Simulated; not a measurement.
```xyz
8
Lattice="4.656 -3.417 0.000 4.656 3.417 0.000 0.000 0.000 4.989" Properties=species:S:1:pos:R:3 pbc="T T T" subject="A hypothetical structure for NaFe" method="DFT, PBEsol, plane-wave PAW, files of the set soft_1, scalar-relativistic, ferromagnetic start, cell and ions relaxed at zero pressure; PAW set soft_1" program="unnamed code" settings="cutoff 420 eV, 5×5×5 k-mesh, Fermi-Dirac occupations, smearing width 0.05 eV, collinear spin, PAW set soft 1, starting moments 3 3 3 3 0 0 0 0 μB" cost="1 run, 2.1 min in all on 4 threads of Arm Neoverse V2, shared host (the runs of this entry)" notes="The run is spin-polarised, with a total moment of 10.69 μB a cell (absolute 11.58)." space_group_relaxed="Cmcm" conventional_cell="a = 9.311, b = 6.835, c = 4.989 Å; α = 90.0°, β = 90.0°, γ = 90.0°" volume_per_atom="19.85 Å³ (guess 21.86)" total_moment="10.69 μB in the cell of 8 atoms"
Fe    4.656   -1.530    3.742
Fe    4.656    1.530    1.247
Fe    0.000    0.000    0.000
Fe    0.000    0.000    2.495
Na    6.362   -1.057    1.247
Na    6.362    1.057    3.742
Na    2.949    1.057    3.742
Na    2.949   -1.057    1.247
```

[Logs are printed without paths, hosts, clocks, repeated set-up lines and the standing remarks that a program may print on its own settings, such as how far it seeks lower states.]

[Hosts, paths, dates, database ids (printed as entryN), source tags and the programs' standing remarks are cut or masked in the printed files.]
